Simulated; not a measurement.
# GaAs monolayer: modes against biaxial strain in the plane of the sheet, part 2 of 2

Aim: how do the optical modes of GaAs monolayer shift and split under this strain?

DFT PBEsol, scalar-relativistic, plane waves, PAW; PAW set soft_1.

So far: Starting point; Relaxation.

**3. Tight relaxation**

Phonons need small forces and stress, so the relaxation is finished with tight tolerances on 9×9×1 k points.

input.yaml

```yaml
crystal:
  lattice:
    - [3.9909773908, 0.0, 0.0]
    - [-1.9954886954, 3.4562878063, 0.0]
    - [0.0, 0.0, 24.9]
  atoms:
    - { symbol: Ga, position: [0.3333333333, 0.6666666667, 0.4128351893] }
    - { symbol: As, position: [0.6666666667, 0.3333333333, 0.3903776621] }
  periodic: [true, true, false]
kpoints:
  mp_grid: { grid: [9, 9, 1] }
hamiltonian:
  xc: pbesol
  pseudopotentials: { kind: paw, paw: { folder: soft_1 }, xc_functional: pbe }
scf:
  occupations: { method: fixed }
output:
  forces: true
  stress: true
  eigenvalues: true
  write_density: true
  write_potential: true
  elf: true
  volumetric_format: npy
relax:
  adjacent_minimum: "off"
  f_tol: 0.001
  max_steps: 60
  cell: { stress_2d_tol: 0.002 }
```

The run is started by

```console
dft run input.yaml --threads 4 --pin off --max-ram 16384MiB --backend cpu --events-out ev --progress --plain --runs-dir out
```

Numbers of over 12 decimals in the logs are rounded to 6 here.

The log of the run:

```text
[...]
Crystal: 2 atoms, lattice volume = 343.470 Å³
Basis set: ecut = 420 eV, 6779 PW (Γ), exchange–correlation on 54×54×360 points (8 copies of the dense FFT grid, shifted against one another)
Bands: 18, of which v1, the nominal top of the filled ones, is band 14 counted from 1 (13 counted from 0)
Symmetry: 6 space group operations
[...]
k-points: 12 of 81 (time reversal used)
[...]
° read free of the cell's end (the report's vacuum.weakly_bound_levels)
--- Relaxed structure (2 steps of the walk, 2 accepted, 1 SCFs on fresh bases) ---
[...]
cell:  # Å, volume = 343.4581 Å³
    - [3.990910, 0, 0]
    - [-1.995455, 3.456229, 0]
    - [0, 0, 24.9]
  atoms:
    - { symbol: Ga, position: [0.333333, 0.666667, 0.412836] }
    - { symbol: As, position: [0.666667, 0.333333, 0.390377] }
[key lines of the parts left out:]
SCF converged after 10 iterations
Free energy (F): -8555.894308 eV
Fermi energy:    -5.256991 eV
P = ½ c Tr σ = -0.0009 N/m
```

It took 8.8 s on 4 threads of Arm Neoverse V1, shared host; peak memory 0.6 GiB; 32 s of CPU time.

Little changed from the start: no atom moved by 0.005 Å and no cell edge by 0.1 %.

ELF in the ac plane at fractional y = 0.333, with atoms of As within 0.2 Å of it. It is the smooth field of the valence electrons, not physical close to the nuclei.

Ten even steps from '0' (0.00) to '9' (0.77), each cell a mean:
```
00000000000000
00000000000000
00000000000000
00000000000000
00000000000000
00000000000000
00000000000000
00000000000000
00000000000000
00000000000000
00000000000000
00000000000000
22222234444433
64445778777787
64336886312588
42113799999998
10000246777653
00000000111000
00000000000000
00000000000000
00000000000000
00000000000000
00000000000000
00000000000000
```
Columns run along a (4.0 Å), rows up along c (24.9 Å). Atoms in or near the plane, at fractional coordinates: As at (0.67, 0.39).

Electrostatic potential energy in the ac plane at fractional y = 0.333, with atoms of As within 0.2 Å of it. With pseudopotentials it is smooth inside the atoms' cores, unlike the true potential.

Ten even steps from '0' (-8.8 eV) to '9' (0.4 eV), each cell a mean:
```
99999999999999
99999999999999
99999999999999
99999999999999
99999999999999
99999999999999
99999999999999
99999999999999
99999999999999
99999999999999
99999999999999
99999999999999
88888899999998
54445553322345
44344200597100
88888753222346
99999999999999
99999999999999
99999999999999
99999999999999
99999999999999
99999999999999
99999999999999
99999999999999
```
Columns run along a (4.0 Å; values clipped at the 3rd and 97th percentile), rows up along c (24.9 Å). Atoms in or near the plane, at fractional coordinates: As at (0.67, 0.39).

Valence density in the ac plane at fractional y = 0.333, with atoms of As within 0.2 Å of it. It is the smooth field of the valence electrons, not physical close to the nuclei.

Ten steps, logarithmic in the rise over the least value, from '_' (0 e/Å³) to '@' (22 e/Å³), each cell a mean:
```
____________________________
____________________________
____________________________
____________________________
____________________________
____________________________
____________________________
____________________________
____________________________
____________________________
____________________________
____________________________
____________________________
................::::::::....
..........::::++%%@@@@**--::
____________..::::----::....
____________________________
____________________________
____________________________
____________________________
____________________________
____________________________
____________________________
____________________________
```
Columns run along a (4.0 Å), rows up along c (24.9 Å). Atoms in or near the plane, at fractional coordinates: As at (0.67, 0.39).

The largest force component left is 0.079 meV/Å, within the tolerances set.

**4. Zone-centre response at rest**

The force constants come from the linear response of the density to a displacement.

The modes at rest are the reference of the series.

input.yaml, the sections that differ from step 3:

```yaml
crystal:
  lattice:
    - [3.9909098697, 0.0, 0.0]
    - [-1.9954549348, 3.4562293313, 0.0]
    - [0.0, 0.0, 24.9]
  atoms:
    - { symbol: Ga, position: [0.3333333333, 0.6666666667, 0.4128359715] }
    - { symbol: As, position: [0.6666666667, 0.3333333333, 0.3903768799] }
  periodic: [true, true, false]
output:
  eigenvalues: true
phonons:
  method: dfpt
# kpoints, hamiltonian, scf: as in step 3
# relax: removed
```

The log of the run:

```text
[...]
Crystal: 2 atoms, lattice volume = 343.458 Å³
Basis set: ecut = 420 eV, 6779 PW (Γ), exchange–correlation on 54×54×360 points (8 copies of the dense FFT grid, shifted against one another)
Bands: 18, of which v1, the nominal top of the filled ones, is band 14 counted from 1 (13 counted from 0)
Symmetry: 6 space group operations
k-points: 25 of 81 (irreducible under 2 space group operations, time reversal used)
[...]
SCF iter   1: F=—  HF=-8556.208372 eV  |F-HF|=—  |Δ(HF+E_count)|=         —  Δρ=1.44e-2  dr2=1.20e0  ethr=3.10e-3  ⟨swp⟩=5.7  Hψ=2206  notcnv=0  defer=45
[...]
SCF iter  11: F=-8555.894308 eV  HF=-8555.894308 eV  |F-HF|=3.64e-11  |Δ(HF+E_count)|=  2.29e-10  Δρ=5.51e-8  dr2=1.88e-11  ethr=1.00e-12  ⟨swp⟩=18.3  Hψ=4055  notcnv=0
SCF 1 converged in 11 iterations: F = -8555.894308 eV  dr2 = 1.88e-11
[...]
DFPT response loops at Γ: preconditioner auto → none (the input reference at scf.mixing.eps_inf says where Resta's filter doesn't serve); β = 0.50; Broyden in place of MSR1
SCF converged after 11 iterations
Free energy (F): -8555.894308 eV
[...]
Internal energy: -8555.894308 eV  (E = F + TS)
E sigma→0 (E₀):  -8555.894308 eV
Fermi energy:    -5.256995 eV
[...]
--- Band table (eV; the first three rows and the last of 25) ---
  k-point 0: bands = [... 10 lower, -16.5352, -7.7706, -5.3704, -5.3704, -3.9828, -1.7371 (-1.7371°), -0.1935, -0.1916]
  k-point 1: bands = [... 10 lower, -16.4157, -7.8348, -6.4668, -5.6133, -2.9743, -1.6007 (-1.6008°), -0.3537, -0.0361]
  k-point 2: bands = [... 10 lower, -16.0714, -8.8159, -6.8370, -6.1140, -2.5786, -1.6032 (-1.6032°), 0.0733, 0.4186]
  k-point 24: bands = [... 10 lower, -15.2981, -10.5376, -7.6932, -6.0184, -2.6649, -0.2217 (-0.2217°), 0.2132, 1.1358]
  ° read free of the cell's end (the report's vacuum.weakly_bound_levels)
--- Phonons (Γ-DFPT): 4 representative perturbations + reference, on 25 of 81 k-points (Σ response iterations 15) ---
  k mesh reduced under 2 symmetry operations, with k and −k counted as one. Each operation leaves every solved perturbation unchanged. A smaller set is not used because it would not reduce the number of displacements times k-points to solve
  ASR residual: 1.196e-4 → 0.000e0 eV/Å²; symmetrization residual: 1.314e-5 eV/Å²
  ASR residual per site (eV/Å²): 1.20e-4 3.49e-5
  Γ frequencies (cm⁻¹): 0.00 0.00 0.00 139.66 293.64 293.64
  non-analytic LO–TO correction: not included (Born effective charges unavailable; polar crystals: no LO–TO splitting at Γ)
```

It took 25 s on 4 threads; peak memory 1 GiB.

This step gave:

```yaml
sum_rule_residual_before_enforcement: 1.20e-4 eV/Å²
point_group: 3m
highest_optical_mode_at_the_zone_centre_no_lo_to_term: 293.6 cm⁻¹
lowest_optical_zone_centre_mode: 139.7 cm⁻¹
```

Without the LO-TO term. Patterns of degenerate modes are one choice out of their space. Modes at Γ, with each element's share of the kinetic energy:

```csv
mode,frequency (cm⁻¹),symmetry,Ga %,As %
1,0.0,acoustic,48,52
2,0.0,acoustic,48,52
3,0.0,acoustic,48,52
4,139.7,A1,52,48
5,293.6,E,52,48
6,293.6,E,52,48
```

Displacements in mode 4 (139.7 cm⁻¹), the largest set to 1:
```
Ga1  0.00  0.00  1.00
As2  0.00  0.00 -0.93
```

Displacements in mode 6 (293.6 cm⁻¹), the largest set to 1:
```
Ga1  0.00  1.00  0.00
As2  0.00 -0.93  0.00
```

Before it was imposed, the acoustic sum rule was missed by 1.2e-4 eV/Å². Small misses are needed for a sound result but don't prove that mesh and cutoff are converged. The lowest optical mode is real, 140 cm⁻¹.

**5. A member of the series: biaxial strain of +5 % in the plane of the sheet**

The cell takes a biaxial strain of +5 % in the plane of the sheet. The cell is held, and the atoms relax in it.

input.yaml, the sections that differ from step 4:

```yaml
crystal:
  lattice:
    - [4.1904553632, 0.0, 0.0]
    - [-2.0952276816, 3.6290407979, 0.0]
    - [0.0, 0.0, 24.9]
  atoms:
    - { symbol: Ga, position: [0.3333333333, 0.6666666667, 0.41146813] }
    - { symbol: As, position: [0.6666666667, 0.3333333333, 0.3917447214] }
  periodic: [true, true, false]
scf:
  occupations: { method: gaussian, width: 0.02 }
output:
  forces: true
  stress: true
  eigenvalues: true
relax:
  adjacent_minimum: "off"
  f_tol: 0.001
  max_steps: 60
# kpoints, hamiltonian: as in step 4
# phonons: removed
```

The log of the run:

```text
[...]
° read free of the cell's end (the report's vacuum.weakly_bound_levels)
--- Relaxed structure (3 steps of the walk, 3 accepted, 0 SCFs on fresh bases) ---
  F+E_penalty+E_count = -8555.75486517 eV   max|allowed force component| = 8.796e-5 eV/Å
  cell:  # Å, volume = 378.6626 Å³
    - [4.190455, 0.0, 0.0]
    - [-2.095228, 3.629041, 0.0]
    - [0.0, 0.0, 24.9]
  atoms:
    - { symbol: Ga, position: [0.333333, 0.666667, 0.411285] }
    - { symbol: As, position: [0.666667, 0.333333, 0.391928] }
[key lines of the parts left out:]
SCF converged after 6 iterations
Free energy (F): -8555.754865 eV
Fermi energy:    -5.172426 eV
P = ½ c Tr σ = -2.8827 N/m
```

It took 8.4 s on 4 threads; peak memory 0.64 GiB.

Hardly anything moved in the relaxation; the energy changed by under 0.2 meV an atom.

This step gave:

```
gap on the k-mesh : 0.1656 eV
area per atom     : 7.604 Å²
```

The largest force component left is 0.090 meV/Å.

**6. Zone-centre modes of the member: biaxial strain of +5 % in the plane of the sheet**

The zone-centre modes follow for biaxial strain of +5 % in the plane of the sheet.

input.yaml, the sections that differ from step 5:

```yaml
crystal:
  lattice:
    - [4.1904553632, 0.0, 0.0]
    - [-2.0952276816, 3.6290407979, 0.0]
    - [0.0, 0.0, 24.9]
  atoms:
    - { symbol: Ga, position: [0.3333333333, 0.6666666667, 0.4112849565] }
    - { symbol: As, position: [0.6666666667, 0.3333333333, 0.3919278949] }
  periodic: [true, true, false]
output:
  eigenvalues: true
phonons:
  method: dfpt
# kpoints, hamiltonian, scf: as in step 5
# relax: removed
```

The log of the run:

```text
[...]
Crystal: 2 atoms, lattice volume = 378.663 Å³
Basis set: ecut = 420 eV, 7313 PW (Γ), exchange–correlation on 60×60×360 points (8 copies of the dense FFT grid, shifted against one another)
Bands: 18, of which v1, the nominal top of the filled ones, is band 14 counted from 1 (13 counted from 0)
Symmetry: 6 space group operations
k-points: 25 of 81 (irreducible under 2 space group operations, time reversal used)
[...]
SCF iter   1: F=—  HF=-8556.028444 eV  |F-HF|=—  |Δ(HF+E_count)|=         —  Δρ=1.31e-2  dr2=1.08e0  ethr=3.10e-3  ⟨swp⟩=8.5  Hψ=2924  notcnv=0
[...]
SCF iter  11: F=-8555.754865 eV  HF=-8555.754865 eV  |F-HF|=1.13e-10  |Δ(HF+E_count)|=   1.21e-9  Δρ=1.51e-8  dr2=7.01e-13  ethr=1.00e-12  ⟨swp⟩=12.2  Hψ=2972  notcnv=0
SCF 1 converged in 11 iterations: F = -8555.754865 eV  dr2 = 7.01e-13
[...]
SCF converged after 11 iterations
Free energy (F): -8555.754865 eV
[...]
Internal energy: -8555.754865 eV  (E = F + TS)
E sigma→0 (E₀):  -8555.754865 eV
Fermi energy:    -5.172432 eV
[...]
--- Band table (eV; the first three rows and the last of 25) ---
  k-point 0: bands = [... 10 lower, -16.2068, -7.5701, -5.7437, -5.7437, -5.0904, -1.6000, -0.7105, -0.7105]
  k-point 1: bands = [... 10 lower, -16.1072, -7.8750, -6.6099, -5.9410, -3.9580, -1.5395 (-1.5395°), -0.8600, -0.2806]
  k-point 2: bands = [... 10 lower, -15.8239, -9.0522, -6.6192, -6.3564, -3.3022, -1.6580 (-1.6579°), -0.4183, 0.2699]
  k-point 24: bands = [... 10 lower, -15.2122, -10.5800, -7.6517, -5.8856, -2.8206, -1.2007, -0.2345, 0.8279]
  ° read free of the cell's end (the report's vacuum.weakly_bound_levels)
[...]
ASR residual: 1.074e-4 → 0.000e0 eV/Å²; symmetrization residual: 6.488e-5 eV/Å²
  ASR residual per site (eV/Å²): 1.75e-5 1.07e-4
  Γ frequencies (cm⁻¹): 0.00 0.00 0.00 126.24 245.08 245.08
[...]
```

Run time: 24 s. Hardware: 4 threads; peak memory 1.2 GiB; 90 s of CPU time.

Numbers from this step:

```yaml
sum_rule_residual_before_enforcement: 1.07e-4 eV/Å²
highest_optical_mode_at_the_zone_centre_no_lo_to_term: 245.1 cm⁻¹
lowest_optical_zone_centre_mode: 126.2 cm⁻¹
```

Without the LO-TO term. Patterns of degenerate modes are one choice out of their space. The modes at Γ (shares of kinetic energy by element, %):

```csv
mode,frequency (cm⁻¹),symmetry,Ga %,As %
1,0.0,acoustic,48,52
2,0.0,acoustic,48,52
3,0.0,acoustic,48,52
4,126.2,A1,52,48
5,245.1,E,52,48
6,245.1,E,52,48
```

The lowest optical mode is real, 126 cm⁻¹, and the highest lies at 245.1 cm⁻¹.

**7. A member of the series: biaxial strain of -3 % in the plane of the sheet**

The cell takes a biaxial strain of -3 % in the plane of the sheet. The cell is held, and the atoms relax in it.

input.yaml, the sections that differ from step 6:

```yaml
crystal:
  lattice:
    - [3.8711825736, 0.0, 0.0]
    - [-1.9355912868, 3.3525424514, 0.0]
    - [0.0, 0.0, 24.9]
  atoms:
    - { symbol: Ga, position: [0.3333333333, 0.6666666667, 0.4139003372] }
    - { symbol: As, position: [0.6666666667, 0.3333333333, 0.3893125142] }
  periodic: [true, true, false]
output:
  forces: true
  stress: true
  eigenvalues: true
relax:
  adjacent_minimum: "off"
  f_tol: 0.001
  max_steps: 60
# kpoints, hamiltonian, scf: as in step 6
# phonons: removed
```

The log of the run:

```text
[...]
Crystal: 2 atoms, lattice volume = 323.160 Å³
Basis set: ecut = 420 eV, 6347 PW (Γ), exchange–correlation on 54×54×360 points (8 copies of the dense FFT grid, shifted against one another)
Bands: 18, of which v1, the nominal top of the filled ones, is band 14 counted from 1 (13 counted from 0)
Symmetry: 6 space group operations
[...]
° read free of the cell's end (the report's vacuum.weakly_bound_levels)
--- Relaxed structure (5 steps of the walk, 5 accepted, 0 SCFs on fresh bases) ---
  F+E_penalty+E_count = -8555.83524145 eV   max|allowed force component| = 4.004e-5 eV/Å
  cell:  # Å, volume = 323.1598 Å³
    - [3.871183, 0.0, 0.0]
    - [-1.935591, 3.352542, 0.0]
    - [0.0, 0.0, 24.9]
  atoms:
    - { symbol: Ga, position: [0.333333, 0.666667, 0.414517] }
    - { symbol: As, position: [0.666667, 0.333333, 0.388696] }
[key lines of the parts left out:]
SCF converged after 5 iterations
Free energy (F): -8555.835241 eV
Fermi energy:    -4.185654 eV
P = ½ c Tr σ = 2.4107 N/m
```

Run time: 10 s. Hardware: 4 threads; peak memory 0.59 GiB.

The steps of the relaxation:

```csv
step,energy less that of the first step (eV),largest force component (eV/Å)
1,0.0000,0.0975
2,-0.0012,0.0448
3,-0.0015,0.0019
4,-0.0015,0.0017
5,-0.0015,0.0000
```

Forces are held to the 6 operations that the run works with; a distortion that breaks them can't arise in this run.

The atoms that moved most (Å):

```csv
atom,dx,dy,dz,length
Ga1,0.000,0.000,0.015,0.015
As2,0.000,0.000,-0.015,0.015
```

Final coordinates:

```
Ga As
1.0
     3.87118    0.00000    0.00000
    -1.93559    3.35254    0.00000
     0.00000    0.00000   24.90000
Ga As
1 1
Cartesian
  0.0000 2.2350 10.3215
  1.9356 1.1175 9.6785
```

This step gave:

| Property | Result |
| --- | --- |
| gap on the k-mesh | 1.559 eV |
| area per atom | 6.489 Å² |

The largest force component left is 0.042 meV/Å.

**8. Zone-centre modes of the member: biaxial strain of -3 % in the plane of the sheet**

The zone-centre modes follow for biaxial strain of -3 % in the plane of the sheet.

input.yaml, the sections that differ from step 7:

```yaml
crystal:
  lattice:
    - [3.8711825736, 0.0, 0.0]
    - [-1.9355912868, 3.3525424514, 0.0]
    - [0.0, 0.0, 24.9]
  atoms:
    - { symbol: Ga, position: [0.3333333333, 0.6666666667, 0.4145167415] }
    - { symbol: As, position: [0.6666666667, 0.3333333333, 0.3886961099] }
  periodic: [true, true, false]
scf:
  occupations: { method: fixed }
output:
  eigenvalues: true
phonons:
  method: dfpt
# kpoints, hamiltonian: as in step 7
# relax: removed
```

The log of the run:

```text
[...]
Crystal: 2 atoms, lattice volume = 323.160 Å³
Basis set: ecut = 420 eV, 6347 PW (Γ), exchange–correlation on 54×54×360 points (8 copies of the dense FFT grid, shifted against one another)
Bands: 18, of which v1, the nominal top of the filled ones, is band 14 counted from 1 (13 counted from 0)
Symmetry: 6 space group operations
k-points: 25 of 81 (irreducible under 2 space group operations, time reversal used)
[...]
k-point 2: bands = [... 10 lower, -16.1467, -8.5992, -6.9190, -5.7980, -2.2192, -1.5059 (-1.5059°), 0.2347, 0.5768]
  k-point 24: bands = [... 10 lower, -15.2620, -10.3930, -7.5834, -6.0880, -2.6194, 0.3395 (0.3395°), 0.5545, 1.4174]
  ° read free of the cell's end (the report's vacuum.weakly_bound_levels)
[...]
ASR residual: 2.404e-4 → 0.000e0 eV/Å²; symmetrization residual: 2.877e-5 eV/Å²
  ASR residual per site (eV/Å²): 2.40e-4 1.80e-5
  Γ frequencies (cm⁻¹): 0.00 0.00 0.00 158.33 316.35 316.35
[...]
[key lines of the parts left out:]
SCF converged after 11 iterations
Free energy (F): -8555.835241 eV
Fermi energy:    -4.965281 eV
```

Wall time 22 s (4 threads); peak memory 1 GiB; 82 s of CPU time.

This step gave:

- sum-rule residual before enforcement: 2.40e-4 eV/Å²
- highest optical mode at the zone centre (no LO-TO term): 316.4 cm⁻¹
- lowest optical zone-centre mode: 158.3 cm⁻¹

Without the LO-TO term. Patterns of degenerate modes are one choice out of their space. The modes at Γ (shares of kinetic energy by element, %):

```csv
mode,frequency (cm⁻¹),symmetry,Ga %,As %
1,0.0,acoustic,48,52
2,0.0,acoustic,48,52
3,0.0,acoustic,48,52
4,158.3,A1,52,48
5,316.4,E,52,48
6,316.4,E,52,48
```

The lowest optical mode is real, 158 cm⁻¹, and the highest lies at 316.4 cm⁻¹.

Between step 4 and this run (strain -3 %) the value for the highest optical mode at the zone centre (no LO-TO term) moves from 294 cm⁻¹ to 316 cm⁻¹ (+8 %).

**9. The series together**

The members are set side by side, also those not shown above.

Energies are extrapolated to zero smearing, and E0 is that at rest; the cell is clamped and the atoms are relaxed. State of the crystal along the series:

```csv
strain (%),E - E0 (meV/atom),gap on mesh (eV)
-3,29.53,1.559
-2,12.92,1.686
-1,3.171,1.542
0,0,1.274
1,3.067,1.018
2,12,0.776
3,26.39,0.5521
4,45.78,0.3483
5,69.72,0.1656
```

Optical modes are counted from below at rest and tracked from member to member by their patterns, and modes that stay within 0.3 cm⁻¹ of each other stand once; labels, where given, are those at rest; the cell is clamped and the atoms are relaxed. Optical modes along the series:

```csv
strain (%),optical mode 1 A1 (cm⁻¹),optical mode 2 E (cm⁻¹)
-3,158.3,316.4
-2,151.3,309.6
-1,145,302
0,139.7,293.6
1,135.2,284.7
2,131.7,275.3
3,129,265.5
4,127.2,255.4
5,126.2,245.1
```

Value and slope at zero strain of a cubic (a lower polynomial where under five rows exist) through the rows within 2 % of rest. Slopes at rest:

```csv
mode,frequency (cm⁻¹),shift per percent of strain (cm⁻¹)
optical mode 1 A1,139.7,-4.87
optical mode 2 E,293.6,-8.68
```

**10. Results**

| Item | Value |
| --- | --- |
| members | 9 |
| highest optical mode at the zone centre (no LO-TO term), at rest | 293.6 cm⁻¹ |
| optical mode 1 A1, shift per percent | -4.87 cm⁻¹ |
| optical mode 2 E, shift per percent | -8.68 cm⁻¹ |

What this shows: The fastest shift in the table of slopes is -8.7 cm⁻¹ for each percent (optical mode 2 E). These are harmonic frequencies at zero temperature: anharmonic shifts, linewidths and thermal expansion are left out. The starting cell was built on a prototype and not taken from a measurement. The PAW files were made for PBE; the program adapts parts of them to the functional of the run, but their partial waves stay those of PBE, an approximation that was not tested in this session. Only the zone centre was solved, so an instability at another wavevector cannot show here. In a sheet the LO-TO splitting vanishes at the zone centre, so no such term is missing here.

[Logs are printed without paths, hosts, clocks, repeated set-up lines and the standing remarks that a program may print on its own settings, such as how far it seeks lower states.]

[Hosts, paths, dates, database ids (printed as entryN), source tags and the programs' standing remarks are cut or masked in the printed files.]
